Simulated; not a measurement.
# Quasiparticle gap of HfSSe/HfSSe (1T bilayer)

How far does one-shot GW move the PBE gap of HfSSe/HfSSe (1T bilayer)?

Calculated with an electronic-structure code; PBE, then G0W0 on it, plane waves, PAW.

## 1. The starting structure

The cell holds 6 atoms: 2 Hf, 2 S and 2 Se. Its edges and angles: a = 3.675 Å, b = 3.675 Å, c = 41.100 Å, α = 90.0°, β = 90.0°, γ = 120.0°. Regions: layer 1 (HfSSe), 3 atoms (1 Hf, 1 S and 1 Se); layer 2 (HfSSe), 3 atoms (1 Hf, 1 S and 1 Se). Vacuum lies along c.

The structure was relaxed with PBE-D3(BJ). The runs that relaxed it are not among those shown. Spin-orbit coupling is left out unless a step names it. The Coulomb interaction is cut off across the vacuum.

## 2. Bands along the symmetry lines

Levels along a band path and on the mesh show where this functional puts the band edges.

This step: DFT, PBE, plane waves, PAW; PAW set soft_1.

input.yaml reads:

```yaml
crystal:
  lattice:
    - [3.6753559901, 0.0, 0.0]
    - [-1.837677995, 3.1829516553, 0.0]
    - [0.0, 0.0, 41.1]
  atoms:
    - { symbol: Hf, position: [0.0, 0.0, 0.4308815374] }
    - { symbol: S, position: [0.3333333333, 0.6666666667, 0.4648873815] }
    - { symbol: Se, position: [0.6666666667, 0.3333333333, 0.3911806764] }
    - { symbol: Hf, position: [0.0, 0.0, 0.5691184626] }
    - { symbol: S, position: [0.6666666667, 0.3333333333, 0.5351126185] }
    - { symbol: Se, position: [0.3333333333, 0.6666666667, 0.6088193236] }
  periodic: [true, true, false]
kpoints:
  mp_grid: { grid: [6, 6, 1] }
  band_path:
    path:
      - [0, 0, 0]
      - [0.5, 0, 0]
      - [0.3333333333333, 0.3333333333333, 0]
      - [0, 0, 0]
    npoints: 10
hamiltonian:
  xc: pbe
  pseudopotentials: { kind: paw, paw: { folder: soft_1 } }
scf:
  occupations: { method: fermi_dirac, width: 0.02 }
  n_extra_bands: 6
output:
  eigenvalues: true
  write_density: true
  write_potential: true
  elf: true
  volumetric_format: npy
```

On the command line:

```bash
$ dft run input.yaml --threads 4 --pin off --max-ram 17510MiB --backend cpu --events-out ev --progress --plain --runs-dir out
```

Numbers of over 12 decimals in the logs are rounded to 6 here.

The log of the run:

```text
scf.n_extra_bands = 6 over 48 filled bands (N_el = 96.0): the run solves 54 bands
Engine: dft, aarch64-unknown-linux-gnu
Pseudopotentials: kind: paw
Pseudopotential: Hf, paw, valence charge 26, recommended cutoff 420 eV (normal), soft_1/Hf.paw
Pseudopotential: S, paw, valence charge 6, recommended cutoff 420 eV (normal), soft_1/S.paw
Pseudopotential: Se, paw, valence charge 16, recommended cutoff 420 eV (normal), soft_1/Se.paw
Functional definition: PBE
  parameter kappa = 0.804
  parameter beta = 0.066725
  exchange = pbe_x(kappa = kappa, mu = beta*pi^2/3)
  correlation = pbe_c(beta = beta)
Crystal: 6 atoms, lattice volume = 480.808 Å³
Basis set: ecut = 420 eV, 9365 PW (Γ)
Bands: 54, of which v1, the nominal top of the filled ones, is band 48 counted from 1 (47 counted from 0)
Symmetry: 12 space group operations
Space group: P-3m1 (ITA 164), of the structure as read, at distance tolerance 7.8e-5 Å
k-points: 7 of 36
Non-local potential: Hf, projectors of the file, l = 0: 3, l = 1: 2, l = 2: 2, l = 3: 3
Non-local potential: S, projectors of the file, l = 0: 2, l = 1: 2, l = 2: 1
Non-local potential: Se, projectors of the file, l = 0: 2, l = 1: 2, l = 2: 3, l = 3: 1
PAW form: soft (Blöchl's): semilocal exchange-correlation on the pseudo side does not see the compensation charge
PAW one-centre angular grid: Hf, 590 points (default); XC on 64 Gauss nodes
PAW one-centre angular grid: S, 110 points (default); XC on 64 Gauss nodes
PAW one-centre angular grid: Se, 590 points (default); XC on 64 Gauss nodes
Initial density: superposition of atomic densities (neutral atoms: chi_scale 0, normalization atom)
Initial wavefunctions: pseudopotential atomic-orbital guess
Functional: x = pbe(κ = 0.804, μ = 0.219515), c = pbe(β = 0.066725)
SCF iter   1: F=—  HF=-44196.760944 eV  |F-HF|=—  |Δ(HF+E_count)|=         —  Δρ=2.56e-2  dr2=5.04e0  ethr=3.10e-3  ⟨swp⟩=13.1  Hψ=2076  notcnv=0
preconditioner: auto → Resta (q_TF=auto, 2.086 Å⁻¹)  ε∞=2.5  [insulator: Δε(μ)=1.447 eV  Ē_g=10.847 eV  σ=0.020 eV  W_gap=1.00  n_scr=80 (ndim 8)  ℏωp=13.1 eV  f_vac=0.696  D(μ)=0.00/eV (n_scr^D=0)  ε∞_Penn≈2.5  vacuum switching on, ρ_ref=8.5e-3 e/Å³]
SCF iter   2: F=—  HF=-44195.461812 eV  |F-HF|=—  |Δ(HF+E_count)|=    1.30e0  Δρ=1.04e-2  dr2=6.46e-1  ethr=3.10e-3  ⟨swp⟩=4.6  Hψ=818  notcnv=0  defer=14
SCF iter   3: F=—  HF=-44195.353915 eV  |F-HF|=—  |Δ(HF+E_count)|=   1.08e-1  Δρ=5.48e-3  dr2=1.53e-1  ethr=6.72e-4  ⟨swp⟩=3.0  Hψ=752  notcnv=0  defer=14
SCF iter   4: F=—  HF=-44195.348932 eV  |F-HF|=—  |Δ(HF+E_count)|=   4.98e-3  Δρ=2.25e-3  dr2=4.63e-2  ethr=1.59e-4  ⟨swp⟩=3.9  Hψ=825  notcnv=0  defer=14
SCF iter   5: F=—  HF=-44195.350222 eV  |F-HF|=—  |Δ(HF+E_count)|=   1.29e-3  Δρ=1.15e-3  dr2=3.08e-2  ethr=4.83e-5  ⟨swp⟩=4.3  Hψ=724  notcnv=0  defer=12
SCF iter   6: F=—  HF=-44195.348213 eV  |F-HF|=—  |Δ(HF+E_count)|=   2.01e-3  Δρ=3.99e-4  dr2=1.86e-3  ethr=3.21e-5  ⟨swp⟩=3.9  Hψ=587  notcnv=0  defer=10
SCF iter   7: F=—  HF=-44195.348058 eV  |F-HF|=—  |Δ(HF+E_count)|=   1.55e-4  Δρ=1.39e-4  dr2=2.09e-4  ethr=1.93e-6  ⟨swp⟩=3.3  Hψ=759  notcnv=0  defer=10
SCF iter   8: F=—  HF=-44195.348075 eV  |F-HF|=—  |Δ(HF+E_count)|=   1.74e-5  Δρ=5.42e-5  dr2=1.20e-5  ethr=2.18e-7  ⟨swp⟩=2.9  Hψ=761  notcnv=0  defer=10
SCF iter   9: F=—  HF=-44195.348278 eV  |F-HF|=—  |Δ(HF+E_count)|=   2.03e-4  Δρ=1.49e-5  dr2=1.24e-6  ethr=1.25e-8  ⟨swp⟩=3.1  Hψ=868  notcnv=0  defer=10
SCF iter  10: F=-44195.348280 eV  HF=-44195.348280 eV  |F-HF|=3.84e-8  |Δ(HF+E_count)|=   1.10e-6  Δρ=4.15e-6  dr2=7.74e-8  ethr=1.04e-10  ⟨swp⟩=13.0  Hψ=2054  notcnv=0
SCF 1 converged in 10 iterations: F = -44195.348280 eV  dr2 = 7.74e-8
  greatest PAW one-centre occupation: 1.000 electrons in one spin orbital (limit 2), on the Se atom at site 5 (counted from 0), in its partial waves of l = 2
NSCF: frozen V_eff on 31 k-points
WARN: The output density's exchange-correlation potential varies sharply where the density is thin. Do not read a vacuum level from v_tot or v_xc, or from such a field of the output density. On a cell that repeats whose density bears no net charge and no dipole along the vacuum's axis use v_es (v_loc + v_h of the components); under efield.dipole_correction with no amplitude use v_es + v_field, which holds any externa [...]
SCF converged after 10 iterations
Free energy (F): -44195.348280 eV
Harris-Foulkes:  -44195.348280 eV  (|F-HF|=3.84e-8)
Internal energy: -44195.348280 eV  (E = F + TS)
E sigma→0 (E₀):  -44195.348280 eV
Fermi energy:    -5.382518 eV
--- Per-component energies (eV) ---
  E_band       = -2613.196057
  E_kinetic    = 1243.686559
  E_local      = -478096.065066  (includes V_loc(G=0)·N_el)
  E_nonlocal   = -518.886272
  E_hartree    = 238063.117478
  E_xc         = -880.762717
  E_vxc        = -855.251280  (∫ρ·V_xc dr)
  E_paw        = -20871.746593  (= ΣΔE_a)
  E_vpaw       = -512.896682  (= ΣTr[D̂ρ^β])
  E_aug_tail   = -0.000585  (compensation charges beyond the density's cutoff)
  E_ewald      = 216865.308917
  E_smearing   = -0.000000  (= −TS)
  E_closure    = -0.000000  (closes the sum)
  Σ components = -44195.348280   (vs F -44195.348280, Δ=0.00e0)
--- Band table (eV; the first three rows and the last of 7) ---
  k-point 0: bands = [... 44 lower, -5.7754, -5.7754, -5.7067, -5.7067, -4.1629, -4.1629, -4.1275, -4.1275, ... 2 higher]
  k-point 1: bands = [... 44 lower, -6.7648, -6.4101, -6.3360, -6.3317, -4.3183, -4.2908, -3.3686, -3.3479, ... 2 higher]
  k-point 2: bands = [... 44 lower, -7.2051, -6.8650, -6.8199, -6.7971, -4.8550, -4.8025, -2.5680, -2.5137, ... 2 higher]
  k-point 6: bands = [... 44 lower, -8.0673, -7.8267, -7.8267, -7.8166, -3.4953, -3.3074, -2.8435, -2.8435, ... 2 higher]
```

It took 9.1 s on 4 threads of Arm Neoverse V1, shared host; peak memory 1 GiB.

This step gave:

```yaml
filled_bands: 48
gap: 0.6563 eV
valence_top_at: Γ
conduction_bottom_at: M
least_direct_gap: 1.544 eV
cell_height: 41.10 Å
thickness_between_outer_atoms: 8.945 Å
ionisation_potential_top_face: 5.707 eV
electron_affinity_top_face: 5.050 eV
```

Over mesh and path the gap is 0.656 eV, from k = Γ to k = (0.500, 0.000, 0.000). The least direct gap found is 1.544 eV, at k = Γ. The program's warnings for this run: xc potential rough in thin density.

Electronic bands along the path, in eV, zero at the top of the highest nominally filled band:

```tsv
point	band 45	band 46	band 47	band 48	band 49	band 50	band 51	band 52
Γ	-0.07	-0.07	0.00	0.00	1.54	1.54	1.58	1.58
halfway	-1.09	-1.01	-0.94	-0.80	1.11	1.12	2.79	2.84
M	-1.85	-1.47	-1.20	-1.12	0.66	0.73	3.52	3.53
halfway	-2.21	-2.14	-1.77	-1.66	1.52	1.62	3.22	3.24
K	-2.36	-2.12	-2.12	-2.11	2.21	2.40	2.86	2.86
halfway	-1.66	-1.64	-1.02	-0.94	1.73	1.81	2.13	2.32
Γ	-0.07	-0.07	0.00	0.00	1.54	1.54	1.58	1.58
```

Valence density in the ca plane at fractional y = 0.333, with atoms of Se and S within 0.2 Å of it. It is the smooth field of the valence electrons, not physical close to the nuclei.

Ten steps, logarithmic in the rise over the least value, from '0' (0 e/Å³) to '9' (35 e/Å³), each cell a mean:
```
00000000000000000011221100000000001122110000
00000000000000000124532100000000001233210000
00000000000000000137972100000000012222211000
00000000000000000138972100000000012212211000
00000000000000000124642100000000002223210000
00000000000000000012221100000000001122110000
00000000000000000001111111111100000011111111
00000000000000000000000111111110000000011111
00000000000000000000000111111110000000011111
00000000000000000000111111111100000011111111
```
Columns run along c (16.0 Å, from fractional 0.22 to 0.61 of the cell), rows up along a (3.7 Å). Atoms in or near the plane, at fractional coordinates: Se at (0.39, 0.67), S at (0.54, 0.67).

Electrostatic potential energy in the ca plane at fractional y = 0.333, with atoms of Se and S within 0.2 Å of it. With pseudopotentials it is smooth inside the atoms' cores, unlike the true potential.

Values in eV, 6 rows by 16 columns, each cell a mean:
```
-15  -7  -4  -2  -1 -13 -14  -6  -4  -2   0   0   0   0   0   0
-14  -5  -2  -1  -2 -26 -24  -4  -2  -1   0   0   0   0   0   0
-16  -5  -3  -1  -2 -24 -22  -4  -2  -1   0   0   0   0   0   0
-11  -8  -6  -3  -1  -8 -10  -8  -5  -3   0   0   0   0   0   0
 -5 -15 -10  -5  -1  -2  -8 -15  -9  -6  -1   0   0   0   0   0
 -6 -13  -9  -4  -1  -2  -8 -13  -8  -5  -1   0   0   0   0   0
```
Columns run along c (16.0 Å, from fractional 0.39 to 0.78 of the cell; values clipped at the 3rd and 97th percentile), rows up along a (3.7 Å). Atoms in or near the plane, at fractional coordinates: S at (0.54, 0.67).

## 3. G0W0 on the 6×6×1 mesh

G0W0 replaces the xc potential by a self-energy built once from the orbitals of the start. Levels are corrected in the window of bands that the input names, at points of the mesh.

This step: G0W0 on PBE, plane waves, PAW; PAW set soft_1.

input.yaml, the sections that differ from step 2:

```yaml
kpoints:
  mp_grid: { grid: [6, 6, 1] }
scf:
  occupations: { method: fixed }
  convergence: { dr2_threshold: 1.0e-10 }
gw:
  n_empty_bands: 709
  ecut_chi: 75.0
  qp_bands: [v2, c2]
  qp_kpoints: band_edges
  screening: { model: contour_deformation }
# crystal, hamiltonian: as in step 2
# output: removed
```

The log of the run:

```text
[...]
Crystal: 6 atoms, lattice volume = 480.808 Å³
Basis set: ecut = 420 eV, 9365 PW (Γ)
Bands: 58, of which v1, the nominal top of the filled ones, is band 48 counted from 1 (47 counted from 0)
Symmetry: 12 space group operations
[...]
k-points: 7 of 36
[...]
SCF iter   1: F=—  HF=-44196.760011 eV  |F-HF|=—  |Δ(HF+E_count)|=         —  Δρ=2.56e-2  dr2=5.01e0  ethr=3.10e-3  ⟨swp⟩=6.7  Hψ=1675  notcnv=0  defer=52
[...]
SCF iter  15: F=-44195.348280 eV  HF=-44195.348280 eV  |F-HF|=2.91e-10  |Δ(HF+E_count)|=  2.04e-10  Δρ=6.90e-8  dr2=4.37e-11  ethr=1.00e-12  ⟨swp⟩=21.1  Hψ=2336  notcnv=0
SCF 1 converged in 15 iterations: F = -44195.348280 eV  dr2 = 4.37e-11
[...]
NSCF: frozen V_eff on 7 k-points
G₀W₀ screening: q 1/7
[... further progress lines ...]
SCF converged after 15 iterations
Free energy (F): -44195.348280 eV
[...]
Internal energy: -44195.348280 eV  (E = F + TS)
E sigma→0 (E₀):  -44195.348280 eV
Fermi energy:    -5.706571 eV
[...]
--- Band table (eV; the first three rows and the last of 7) ---
  k-point 0: bands = [... 44 lower, -5.7752, -5.7752, -5.7066, -5.7066, -4.1627, -4.1627, -4.1273, -4.1273, ... 6 higher]
  k-point 1: bands = [... 44 lower, -6.7647, -6.4099, -6.3359, -6.3315, -4.3181, -4.2906, -3.3684, -3.3477, ... 6 higher]
  k-point 2: bands = [... 44 lower, -7.2049, -6.8648, -6.8197, -6.7969, -4.8548, -4.8023, -2.5678, -2.5135, ... 6 higher]
  k-point 6: bands = [... 44 lower, -8.0671, -7.8265, -7.8265, -7.8164, -3.4951, -3.3072, -2.8433, -2.8433, ... 6 higher]
  ° read free of the cell's end (the report's vacuum.weakly_bound_levels)
--- G₀W₀: contour deformation, 7 samples at zero and on the imaginary axis and 2 off it, 36 q-points, 709 empty bands' worth ---
  eigenvalues of the whole cell's RPA ε∞ on this k-mesh (on a slab, of 1 + 4πα/V) = 1.2353, 5.4649, 5.4649; static W/v taken at q = 0 is 0.352590
  bands read: the sum over 757 bands ends inside a degenerate multiplet in 1 slot, whose members it reads at an even weight; the widest, k=6: bands 757 to 758 (counted from 1) at 1/2 each
  gw.qp_kpoints: band_edges: 4 of 7 stored k-points solved, in 1 pass; an edge of the gap read off the rows below is read off those points alone
    valence top: of the k-points left out ik 4 came nearest to being solved in a further pass, in band 48 (counted from 1, as in the quasiparticle table): it holds the edge there only if its correction is more favourable than any solved in that band by at least 0.942 eV; those differ by 0.103 eV
    conduction bottom: of the k-points left out ik 5 came nearest to being solved in a further pass, in band 49 (counted from 1, as in the quasiparticle table): it holds the edge there only if its correction is more favourable than any solved in that band by at least 0.916 eV; those differ by 0.117 eV
    ik  band        ε_KS         Σx   Σc(E_QP)       V_xc       Z   E_QP_lin       E_QP  E_QP is
     0    47     -5.7066   -18.1110     1.5448   -16.1812  0.7279    -6.0966    -6.0915  root
     0    48     -5.7066   -18.1110     1.5448   -16.1812  0.7279    -6.0966    -6.0915  root
     0    49     -4.1627   -10.8063    -4.5026   -15.8462  0.7218    -3.6133    -3.6255  root
     0    50     -4.1627   -10.8063    -4.5026   -15.8462  0.7218    -3.6133    -3.6255  root
     1    47     -6.3359   -17.5931     1.8886   -15.2702  0.7172    -6.7772    -6.7700  root
     1    48     -6.3315   -17.5419     1.4734   -15.6767  0.7212    -6.7290    -6.7233  root
     1    49     -4.3181   -10.4650    -4.2695   -15.2256  0.7248    -3.8173    -3.8270  root
     1    50     -4.2906   -10.5318    -4.3116   -15.3381  0.7237    -3.7859    -3.7960  root
     2    47     -6.8197   -17.7508     2.1027   -15.1913  0.7099    -7.2856    -7.2764  root
     2    48     -6.7969   -17.7795     1.8889   -15.4301  0.7147    -7.2667    -7.2573  root
     2    49     -4.8548   -10.0718    -4.0038   -14.5142  0.7307    -4.4094    -4.4163  root
     2    50     -4.8023   -10.2321    -3.9270   -14.6008  0.7297    -4.3535    -4.3607  root
     3    47     -6.9111   -17.9286     2.0856   -15.3521  0.7118    -7.4128    -7.4020  root
     3    48     -6.8283   -18.0227     2.0721   -15.4625  0.7147    -7.3267    -7.3163  root
     3    49     -5.0502   -10.2045    -3.8273   -14.4525  0.7313    -4.6234    -4.6296  root
     3    50     -4.9725   -10.3755    -3.7634   -14.5671  0.7299    -4.5378    -4.5443  root
```

It took 12 min on 4 threads; peak memory 6.2 GiB.

Numbers from this step:

- bands summed: 757
- plane waves in the screening matrix: 749
- q-points in the mesh: 36
- G0W0 gap over the corrected points: 1.462 eV
- k of the valence top: 0, 0, 0
- k of the conduction bottom: 0, -0.5, 0
- starting gap on the mesh: 0.6564 eV
- Z at the valence top: 0.7279
- Z at the conduction bottom: 0.7313
- least direct G0W0 gap over the corrected points: 2.466 eV

Over 4 of 7 irreducible mesh points the G0W0 gap is 1.462 eV, from k = Γ to k = (0.000, -0.500, 0.000). The PBE gap of this run on the mesh is 0.656 eV. The two states that bound the G0W0 gap lie that far apart at the start, so the correction of the gap is 1.462 − 0.656 = +0.806 eV.

Labels follow the order of the start: v1 is the top filled band, c1 the lowest empty one; levels that stay degenerate share a row, the window can cut a multiplet, doubted levels are not marked in this list, bands outside the window were not corrected, and the list may be a part of the corrected levels. Levels before and after the correction, in eV, zero at the valence-band top of each column:

```tsv
	conduction bottom	valence top
Kohn-Sham	0.66	0.00
G0W0	1.46	0.00
```

```tsv
	level	occupation	energy (eV)
Kohn-Sham	Γ v2-v1	2	0.000
Kohn-Sham	Γ c1-c2	0	1.544
Kohn-Sham	(0 -0.5 0) v2	2	-1.204
Kohn-Sham	(0 -0.5 0) v1	2	-1.122
Kohn-Sham	(0 -0.5 0) c1	0	0.656
Kohn-Sham	(0 -0.5 0) c2	0	0.734
G0W0	Γ v2-v1	2	0.000
G0W0	Γ c1-c2	0	2.466
G0W0	(0 -0.5 0) v2	2	-1.310
G0W0	(0 -0.5 0) v1	2	-1.225
G0W0	(0 -0.5 0) c1	0	1.462
G0W0	(0 -0.5 0) c2	0	1.547
```

The parts of the quasiparticle energy for the two states that bound the G0W0 gap, in eV on the run's own scale (QP = start + Σx + Σc − Vxc, with Σc at the quasiparticle energy):

```tsv
edge	k	band	start	Σx	Σc	Vxc	Z	QP
valence top	Γ	47	−5.707	−18.111	1.545	−16.181	0.728	−6.091
conduction bottom	(0.000, -0.500, 0.000)	49	−5.050	−10.204	−3.827	−14.453	0.731	−4.630
```

[end of part 1 of 2]

[Paths, hosts, dates, memory and timing lines, banners, echoed tables and standing remarks are left out of the program output.]

[Logs are printed without paths, hosts, clocks, repeated set-up lines and the standing remarks that a program may print on its own settings, such as how far it seeks lower states.]

[Runs of the session that timed out or met a known fault of the program may be left out.]

[Cells called generated may have been cut or substituted from an entry of the Crystallography Open Database or the Materials Project.]

[Hosts, paths, dates, database ids (printed as entryN), source tags and the programs' standing remarks are cut or masked in the printed files.]
